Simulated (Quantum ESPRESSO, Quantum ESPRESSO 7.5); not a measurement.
# 1T-HfS2, 1 layer: cutoff convergence

Which setting serves for 1T-HfS2, 1 layer? The runs below step through one kind of setting.

Main program and level: Quantum ESPRESSO 7.5; plane-wave DFT, PBE, PseudoDojo norm-conserving pseudopotentials.

## Step 1: Set-up

The cell holds 3 atoms: 2 S and 1 Hf. Its edges and angles: a = 3.640 Å, b = 3.640 Å, c = 20.212 Å, α = 90.0°, β = 90.0°, γ = 120.0°. It derives from HfS2. Vacuum lies along c.

## Step 2: Ground state: ecutwfc 75 Ry, ecutrho 300 Ry

The first run is the reference of the series.

c0.in

```
&control
  prefix = 'c0'
  outdir = './out'
  pseudo_dir = './pseudo'
  calculation = 'scf'
  tprnfor = .true.
/
&system
  ibrav = 0
  nat = 3
  ntyp = 2
  ecutwfc = 75
  ecutrho = 300
  occupations = 'smearing'
  smearing = 'fd'
  degauss = 0.004
  assume_isolated = 'esm'
  esm_bc = 'bc1'
/
&electrons
  conv_thr = 1e-07
  mixing_beta = 0.4
  electron_maxstep = 120
  mixing_mode = 'local-TF'
/
ATOMIC_SPECIES
  S   32.0600  S.dojo-sr-pbe-0.4.1-standard.upf
  Hf  178.4900  Hf.dojo-sr-pbe-0.4.1-standard.upf
CELL_PARAMETERS angstrom
  3.64000000000000 0.00000000000000 0.00000000000000
  -1.82000000000000 3.15233246977536 0.00000000000000
  0.00000000000000 0.00000000000000 20.21215919074174
ATOMIC_POSITIONS crystal
  S   0.666666666667 0.333333333333 -0.079461060059
  Hf  0.000000000000 0.000000000000 0.000000000000
  S   0.333333333333 0.666666666667 0.079461060059
K_POINTS automatic
  6 6 1 0 0 0
```

On the command line:

```console
$ OMP_NUM_THREADS=1 mpirun -n 4 pw.x -nk 2 -in c0.in > c0.out
```

The program printed:

```text
Program PWSCF v.7.5 starts
[citation notice left out]

     Parallel version (MPI & OpenMP), running on       4 processor cores
     Number of MPI processes:                 4
     Threads/MPI process:                     1

     MPI processes distributed on     1 nodes
[...]
Current dimensions of program PWSCF are:
     Max number of different atomic species (ntypx) = 10
     Max number of k-points (npk) =  40000
     Max angular momentum in pseudopotentials (lmaxx) =  4
     Message from routine setup:
     using ibrav=0 with symmetry is DISCOURAGED, use correct ibrav instead

     K-points division:     npool     =       2
     R & G space division:  proc/nbgrp/npool/nimage =       2
     Subspace diagonalization in iterative solution of the eigenvalue problem:
     a serial algorithm will be used

     Parallelization info
     --------------------
     sticks:   dense  smooth     PW     G-vecs:    dense   smooth      PW
     Min         483     483    141                68568    68568   10517
     Max         484     484    142                68569    68569   10530
     Sum         967     967    283               137137   137137   21047

     Using Slab Decomposition

     bravais-lattice index     =            0
     lattice parameter (alat)  =       6.8786  a.u.
     unit-cell volume          =    1565.1022 (a.u.)^3
     number of atoms/cell      =            3
     number of atomic types    =            2
     number of electrons       =        24.00
     number of Kohn-Sham states=           16
     kinetic-energy cutoff     =      75.0000  Ry
     charge density cutoff     =     300.0000  Ry
     scf convergence threshold =      1.0E-07
     mixing beta               =       0.4000
     number of iterations used =            8  local-TF  mixing
     Exchange-correlation= PBE
                           (   1   4   3   4   0   0   0)

     Effective Screening Medium Method
     =================================
     Boundary Conditions: Vacuum-Slab-Vacuum
     total charge in unit cell        =   0.0000
     grid points for fit at edges     =        4

     celldm(1)=   6.878603  celldm(2)=   0.000000  celldm(3)=   0.000000
     celldm(4)=   0.000000  celldm(5)=   0.000000  celldm(6)=   0.000000

     crystal axes: (cart. coord. in units of alat)
               a(1) = (   1.000000   0.000000   0.000000 )
               a(2) = (  -0.500000   0.866025   0.000000 )
               a(3) = (   0.000000   0.000000   5.552791 )

     reciprocal axes: (cart. coord. in units 2 pi/alat)
               b(1) = (  1.000000  0.577350 -0.000000 )
               b(2) = (  0.000000  1.154701  0.000000 )
               b(3) = (  0.000000 -0.000000  0.180090 )

     PseudoPot. # 1 for S  read from file:
     ./pseudo/S.dojo-sr-pbe-0.4.1-standard.upf
     Pseudo is Norm-conserving + core correction, Zval =  6.0
     Generated using ONCVPSP code by D. R. Hamann
     Using radial grid of 1146 points,  6 beta functions with:
                l(1) =   0
                l(2) =   0
                l(3) =   1
                l(4) =   1
                l(5) =   2
                l(6) =   2

     PseudoPot. # 2 for Hf read from file:
     ./pseudo/Hf.dojo-sr-pbe-0.4.1-standard.upf
     Pseudo is Norm-conserving + core correction, Zval = 12.0
     Generated using ONCVPSP code by D. R. Hamann
     Using radial grid of 1656 points,  8 beta functions with:
                l(1) =   0
                l(2) =   0
                l(3) =   1
                l(4) =   1
                l(5) =   2
                l(6) =   2
                l(7) =   3
                l(8) =   3

     atomic species   valence    mass     pseudopotential
     S                 6.00    32.06000     S ( 1.00)
     Hf               12.00   178.49000     Hf( 1.00)

     12 Sym. Ops., with inversion, found

   Cartesian axes

     site n.     atom                  positions (alat units)
         1        S      tau(   1) = (   0.5000000   0.2886751  -0.4412307  )
         2        Hf     tau(   2) = (   0.0000000   0.0000000   0.0000000  )
         3        S      tau(   3) = (  -0.0000000   0.5773503   0.4412307  )

     number of k points=     7  Fermi-Dirac smearing, width (Ry)=  0.0040
                       cart. coord. in units 2pi/alat
        k(    1) = (   0.0000000   0.0000000   0.0000000), wk =   0.0555556
        k(    2) = (   0.0000000   0.1924501   0.0000000), wk =   0.3333333
        k(    3) = (   0.0000000   0.3849002   0.0000000), wk =   0.3333333
        k(    4) = (   0.0000000  -0.5773503   0.0000000), wk =   0.1666667
        k(    5) = (   0.1666667   0.2886751   0.0000000), wk =   0.3333333
        k(    6) = (   0.1666667   0.4811252   0.0000000), wk =   0.6666667
        k(    7) = (   0.3333333   0.5773503   0.0000000), wk =   0.1111111

     Dense  grid:   137137 G-vectors     FFT dimensions: (  40,  40, 216)

     Estimated max dynamical RAM per process >      98.09 MB

     Estimated total dynamical RAM >     358.90 MB

     Initial potential from superposition of free atoms

     starting charge      23.9981, renormalised to      24.0000

     negative rho (up, down):  2.403E-05 0.000E+00
     Starting wfcs are   18 randomized atomic wfcs

     total cpu time spent up to now is        1.3 secs

     per-process dynamical memory:    51.9 Mb

     Self-consistent Calculation

     iteration #  1     ecut=    75.00 Ry     beta= 0.40
     Davidson diagonalization with overlap
     ethr =  1.00E-02,  avg # of iterations =  1.7

     negative rho (up, down):  5.939E-04 0.000E+00

     total cpu time spent up to now is        2.9 secs

     total energy              =    -157.15970059 Ry
     estimated scf accuracy    <       0.51049542 Ry

     iteration #  2     ecut=    75.00 Ry     beta= 0.40
[...]
negative rho (up, down):  5.616E-03 0.000E+00

[...]
total energy              =    -157.12138930 Ry
     estimated scf accuracy    <       0.22772147 Ry

     iteration #  3     ecut=    75.00 Ry     beta= 0.40
[...]
negative rho (up, down):  5.988E-03 0.000E+00

[...]
total energy              =    -157.32846530 Ry
     estimated scf accuracy    <       0.13408664 Ry

     iteration #  4     ecut=    75.00 Ry     beta= 0.40
[...]
negative rho (up, down):  7.631E-03 0.000E+00

[...]
total energy              =    -157.34048243 Ry
     estimated scf accuracy    <       0.15653775 Ry

     iteration #  5     ecut=    75.00 Ry     beta= 0.40
[...]
negative rho (up, down):  1.477E-03 0.000E+00

[...]
total energy              =    -157.29251025 Ry
     estimated scf accuracy    <       0.18045669 Ry

     iteration #  6     ecut=    75.00 Ry     beta= 0.40
[...]
negative rho (up, down):  2.255E-03 0.000E+00

[...]
total energy              =    -157.30339618 Ry
     estimated scf accuracy    <       0.04222581 Ry

     iteration #  7     ecut=    75.00 Ry     beta= 0.40
[...]
negative rho (up, down):  1.125E-04 0.000E+00

[...]
total energy              =    -157.30062032 Ry
     estimated scf accuracy    <       0.04294819 Ry

     iteration #  8     ecut=    75.00 Ry     beta= 0.40
[...]
negative rho (up, down):  4.060E-08 0.000E+00

[...]
total energy              =    -157.29902322 Ry
     estimated scf accuracy    <       0.03140276 Ry

     iteration #  9     ecut=    75.00 Ry     beta= 0.40
[...]
negative rho (up, down):  2.301E-04 0.000E+00

[...]
total energy              =    -157.30292064 Ry
     estimated scf accuracy    <       0.02148111 Ry

     iteration # 10     ecut=    75.00 Ry     beta= 0.40
[...]
negative rho (up, down):  3.406E-06 0.000E+00

[...]
total energy              =    -157.30270207 Ry
     estimated scf accuracy    <       0.03268843 Ry

     iteration # 11     ecut=    75.00 Ry     beta= 0.40
[...]
negative rho (up, down):  4.868E-07 0.000E+00

[...]
total energy              =    -157.29717753 Ry
     estimated scf accuracy    <       0.02671711 Ry

     iteration # 12     ecut=    75.00 Ry     beta= 0.40
[...]
negative rho (up, down):  6.556E-05 0.000E+00

[...]
total energy              =    -157.29595458 Ry
     estimated scf accuracy    <       0.00802117 Ry

     iteration # 13     ecut=    75.00 Ry     beta= 0.40
[...]
negative rho (up, down):  9.792E-05 0.000E+00

[...]
total energy              =    -157.30042573 Ry
     estimated scf accuracy    <       0.00158179 Ry

     iteration # 14     ecut=    75.00 Ry     beta= 0.40
[...]
negative rho (up, down):  2.246E-07 0.000E+00

[...]
total energy              =    -157.30143834 Ry
     estimated scf accuracy    <       0.00094035 Ry

[...]
iteration # 21     ecut=    75.00 Ry     beta= 0.40
[...]
negative rho (up, down):  3.032E-06 0.000E+00

[...]
total energy              =    -157.30119827 Ry
     estimated scf accuracy    <       0.00000501 Ry

     iteration # 22     ecut=    75.00 Ry     beta= 0.40
[...]
negative rho (up, down):  4.686E-07 0.000E+00

[...]
total energy              =    -157.30120496 Ry
     estimated scf accuracy    <       0.00000286 Ry

     iteration # 23     ecut=    75.00 Ry     beta= 0.40
[...]
total energy              =    -157.30120536 Ry
     estimated scf accuracy    <       0.00000217 Ry

     iteration # 24     ecut=    75.00 Ry     beta= 0.40
[...]
total energy              =    -157.30120442 Ry
     estimated scf accuracy    <       0.00000076 Ry

     iteration # 25     ecut=    75.00 Ry     beta= 0.40
[...]
negative rho (up, down):  2.314E-07 0.000E+00

[...]
total energy              =    -157.30120146 Ry
     estimated scf accuracy    <       0.00000055 Ry

     iteration # 26     ecut=    75.00 Ry     beta= 0.40
[...]
negative rho (up, down):  2.822E-08 0.000E+00

[...]
total energy              =    -157.30119664 Ry
     estimated scf accuracy    <       0.00000302 Ry

     iteration # 27     ecut=    75.00 Ry     beta= 0.40
[...]
total energy              =    -157.30119329 Ry
     estimated scf accuracy    <       0.00000113 Ry

     iteration # 28     ecut=    75.00 Ry     beta= 0.40
[...]
End of self-consistent calculation

          k = 0.0000 0.0000 0.0000 ( 17265 PWs)   bands (ev):

   -68.7645 -37.2975 -37.2363 -37.2363 -18.8372 -17.8343 -10.4282  -8.3575
    -8.3575  -7.4376  -6.2640  -6.2640  -4.2830  -4.2824  -4.0933  -1.4709

          k = 0.0000 0.1925 0.0000 ( 17251 PWs)   bands (ev):

   -68.7631 -37.2899 -37.2774 -37.2459 -18.5698 -17.8014 -10.0915  -9.0108
    -8.2656  -7.7228  -7.0740  -6.7749  -4.5761  -3.6430  -3.5488  -1.9188

          k = 0.0000 0.3849 0.0000 ( 17162 PWs)   bands (ev):

   -68.7603 -37.3589 -37.2743 -37.2649 -18.0108 -17.6879 -10.1072  -9.3747
    -8.8362  -8.2830  -7.4782  -7.1711  -5.1929  -2.7840  -2.7537  -1.0722

          k = 0.0000-0.5774 0.0000 ( 17102 PWs)   bands (ev):

   -68.7588 -37.3989 -37.2745 -37.2666 -17.8366 -17.4709 -10.7813  -9.3027
    -8.6987  -8.3984  -7.7622  -7.1951  -5.4270  -2.3059  -2.0618  -0.8565

          k = 0.1667 0.2887 0.0000 ( 17187 PWs)   bands (ev):

   -68.7610 -37.3308 -37.2787 -37.2676 -18.1354 -17.7449  -9.7017  -9.3820
    -8.8533  -8.1311  -7.8060  -7.1520  -4.1772  -4.0298  -2.5465  -1.7285

          k = 0.1667 0.4811 0.0000 ( 17128 PWs)   bands (ev):

   -68.7588 -37.3780 -37.2958 -37.2666 -17.7517 -17.5694 -10.3210  -9.4159
    -8.5954  -8.5115  -8.1945  -7.7272  -4.4830  -3.0951  -2.1979  -1.3965

[...]
the Fermi energy is    -5.8573 ev

!    total energy              =    -157.30119278 Ry
     estimated scf accuracy    <       0.00000010 Ry
     smearing contrib. (-TS)   =      -0.00000441 Ry
     internal energy E=F+TS    =    -157.30118836 Ry

     The total energy is F=E-TS. E is the sum of the following terms:
     one-electron contribution =     452.82407309 Ry
     hartree contribution      =    -231.00388949 Ry
     xc contribution           =     -41.04874392 Ry
     ewald contribution        =    -338.07262804 Ry

     convergence has been achieved in  28 iterations

     Forces acting on atoms (cartesian axes, Ry/au):

     atom    1 type  1   force =     0.00000000    0.00000000    0.06645348
     atom    2 type  2   force =     0.00000000    0.00000000    0.00000000
     atom    3 type  1   force =    -0.00000000   -0.00000000   -0.06645348

     Total force =     0.093979     Total SCF correction =     0.000134

[...]
=------------------------------------------------------------------------------=
   JOB DONE.
=------------------------------------------------------------------------------=
[...]
```

The job ended after 43 s (4 MPI ranks of Intel Xeon Platinum 8488C (Sapphire Rapids), shared host; peak memory 0.49 GiB).

Numbers from this step:

```
free energy                                                    : -2140.1918 eV
Fermi energy                                                   : -5.857 eV
valence top, on the run's zero                                 : -6.264 eV
conduction bottom, on the run's zero                           : -5.427 eV
gap by band count                                              : 0.8370 eV
vacuum line at the lower end of the cell, over the valence top : 6.264 eV
vacuum line at the upper end of the cell, over the valence top : 6.264 eV
```

Electrostatic potential energy of an electron; zero at the highest filled level of the SCF mesh. Potential energy, planar mean against z:

```
z (Å)  potential energy, planar mean (eV)
-10.0                                6.26
 -9.5                                6.26
 -9.0                                6.26
 -8.5                                6.26
 -8.0                                6.26
 -7.5                                6.26
 -7.0                                6.26
 -6.5                                6.26
 -6.0                                6.26
 -5.5                                6.26
 -5.0                                6.26
 -4.5                                6.26
 -4.0                                6.25
 -3.5                                6.17
 -3.0                                5.81
 -2.5                                3.94
 -2.0                               -3.39
 -1.5                               -8.67
 -1.0                               -4.05
 -0.5                               -9.67
  0.0                               -18.2
  0.5                               -9.67
  1.0                               -4.05
  1.5                               -8.67
  2.0                               -3.39
  2.5                                3.94
  3.0                                5.81
  3.5                                6.17
  4.0                                6.25
  4.5                                6.26
  5.0                                6.26
  5.5                                6.26
  6.0                                6.26
  6.5                                6.26
  7.0                                6.26
  7.5                                6.26
  8.0                                6.26
  8.5                                6.26
  9.0                                6.26
  9.5                                6.26
 10.0                                6.26
```

The program's own clock; routines nest. Time by routine:

| routine | wall time (s) | calls |
| --- | --- | --- |
| PWSCF | 41.91 | 1 |
| electrons | 40.38 | 1 |
| c_bands | 19.43 | 28 |
| cegterg | 16.35 | 112 |
| mix_rho | 15.55 | 28 |
| h_psi | 14.46 | 522 |
| fftw | 12.23 | 11262 |
| vloc_psi | 12.15 | 522 |
| ffts | 6.24 | 3349 |
| sum_band | 3.45 | 28 |
| v_of_rho | 1.65 | 29 |
| calbec | 1.27 | 538 |
| h_psi:calbec | 1.22 | 522 |
| init_run | 1.21 | 1 |

The vacuum levels are read from the outermost 0.7 Å of the cell on either side.

The run needed 28 iterations to bring the estimated error under 1e-07 Ry; the largest force on any atom, held or free, is 1.71 eV/Å, so this geometry is far from relaxed and its levels are not those of the real material.

Inside the slab this potential holds the local part of the pseudopotentials, which can be repulsive at the nuclei; only its value in the vacuum has a meaning of its own.

## Step 3: SCF with pw.x: ecutwfc 62 Ry, ecutrho 248 Ry

c1.in, as its differences from the input of step 2:

```diff
@@ -1,3 +1,3 @@
 &control
-  prefix = 'c0'
+  prefix = 'c1'
   outdir = './out'
@@ -11,4 +11,4 @@
   ntyp = 2
-  ecutwfc = 75
-  ecutrho = 300
+  ecutwfc = 62
+  ecutrho = 248
   occupations = 'smearing'
```

On the command line:

```console
$ OMP_NUM_THREADS=1 mpirun -n 4 pw.x -nk 2 -in c1.in > c1.out
```

The program printed:

```text
[banner, memory and clock lines left out]
Program PWSCF v.7.5 starts
[...]
Message from routine setup:
[...]
number of electrons       =        24.00
     number of Kohn-Sham states=           16
     kinetic-energy cutoff     =      62.0000  Ry
     charge density cutoff     =     248.0000  Ry
[...]
number of k points=     7  Fermi-Dirac smearing, width (Ry)=  0.0040
[...]
Dense  grid:   103139 G-vectors     FFT dimensions: (  36,  36, 192)
[...]
negative rho (up, down):  4.734E-06 0.000E+00
     Starting wfcs are   18 randomized atomic wfcs
[...]
negative rho (up, down):  1.014E-03 0.000E+00
[...]
estimated scf accuracy    <       0.50303904 Ry
[...]
negative rho (up, down):  4.929E-03 0.000E+00
[...]
estimated scf accuracy    <       0.20955978 Ry
[...]
negative rho (up, down):  6.500E-03 0.000E+00
[...]
estimated scf accuracy    <       0.11668314 Ry
[...]
negative rho (up, down):  1.872E-03 0.000E+00
[...]
estimated scf accuracy    <       0.18143508 Ry
[...]
negative rho (up, down):  6.583E-06 0.000E+00
[...]
estimated scf accuracy    <       0.13318915 Ry
[...]
negative rho (up, down):  5.321E-05 0.000E+00
[...]
estimated scf accuracy    <       0.03262701 Ry
[...]
negative rho (up, down):  1.881E-07 0.000E+00
[...]
estimated scf accuracy    <       0.03396184 Ry
[...]
estimated scf accuracy    <       0.01631721 Ry
[...]
negative rho (up, down):  1.147E-08 0.000E+00
[...]
estimated scf accuracy    <       0.01198833 Ry
[...]
estimated scf accuracy    <       0.01650034 Ry
[...]
estimated scf accuracy    <       0.00990246 Ry
[...]
negative rho (up, down):  1.865E-05 0.000E+00
[...]
estimated scf accuracy    <       0.00161747 Ry
[...]
negative rho (up, down):  7.636E-08 0.000E+00
[...]
estimated scf accuracy    <       0.00047768 Ry
[...]
estimated scf accuracy    <       0.00018170 Ry
[...]
negative rho (up, down):  1.078E-07 0.000E+00
[...]
estimated scf accuracy    <       0.00031297 Ry
[...]
negative rho (up, down):  2.928E-04 0.000E+00
[...]
estimated scf accuracy    <       0.00191872 Ry
[...]
negative rho (up, down):  1.420E-04 0.000E+00
[...]
estimated scf accuracy    <       0.00386796 Ry
[...]
negative rho (up, down):  4.927E-05 0.000E+00
[...]
estimated scf accuracy    <       0.00131318 Ry
[...]
negative rho (up, down):  5.255E-06 0.000E+00
[...]
estimated scf accuracy    <       0.00167735 Ry
[...]
negative rho (up, down):  2.217E-06 0.000E+00
[...]
estimated scf accuracy    <       0.00064502 Ry
[...]
negative rho (up, down):  4.532E-05 0.000E+00
[...]
estimated scf accuracy    <       0.00004241 Ry
[...]
negative rho (up, down):  6.103E-07 0.000E+00
[...]
estimated scf accuracy    <       0.00003639 Ry
[...]
estimated scf accuracy    <       0.00004024 Ry
[...]
estimated scf accuracy    <       0.00001159 Ry
[...]
estimated scf accuracy    <       0.00001140 Ry
[...]
negative rho (up, down):  1.718E-06 0.000E+00
[...]
estimated scf accuracy    <       0.00000141 Ry
[...]
negative rho (up, down):  8.521E-07 0.000E+00
[...]
estimated scf accuracy    <       0.00001037 Ry
[...]
negative rho (up, down):  9.158E-07 0.000E+00
[...]
estimated scf accuracy    <       0.00000093 Ry
[...]
the Fermi energy is    -5.8574 ev
!    total energy              =    -157.30114923 Ry
     estimated scf accuracy    <       0.00000003 Ry
     smearing contrib. (-TS)   =      -0.00000440 Ry
     internal energy E=F+TS    =    -157.30114483 Ry
[...]
one-electron contribution =     452.82714329 Ry
     hartree contribution      =    -231.00711646 Ry
     xc contribution           =     -41.04854361 Ry
     ewald contribution        =    -338.07262804 Ry
     convergence has been achieved in  29 iterations
[...]
Total force =     0.093212     Total SCF correction =     0.000405
[...]
```

The job ended after 30 s (4 MPI ranks; peak memory 0.41 GiB).

This step gave:

```
free energy       : -2140.1912 eV
gap by band count : 0.8373 eV
```

The program's own clock; routines nest. Time by routine:

| routine | wall time (s) | calls |
| --- | --- | --- |
| PWSCF | 29.57 | 1 |
| electrons | 28.49 | 1 |
| c_bands | 15 | 29 |
| cegterg | 13.02 | 116 |
| h_psi | 11.17 | 660 |
| mix_rho | 10.04 | 29 |
| vloc_psi | 9.18 | 660 |
| fftw | 8.96 | 12862 |
| ffts | 3.89 | 3329 |
| sum_band | 2.13 | 29 |
| calbec | 1.09 | 676 |
| v_of_rho | 1.08 | 30 |
| h_psi:calbec | 1.05 | 660 |
| add_vuspsi | 0.85 | 660 |

Counted from each run's own zero (the valence top), the vacuum level differs from the first run's by +0 meV.

[end of part 1 of 3]

[Logs are printed without paths, hosts, clocks, repeated set-up lines and the standing remarks that a program may print on its own settings, such as how far it seeks lower states.]

[Hosts, paths, dates, database ids (printed as entryN), source tags and the programs' standing remarks are cut or masked in the printed files.]

[Maps of the electrostatic potential energy from the unnamed code leave out the sawtooth potential of an applied field or a dipole correction, so their vacuum need not be flat; planar profiles and work functions include it.]
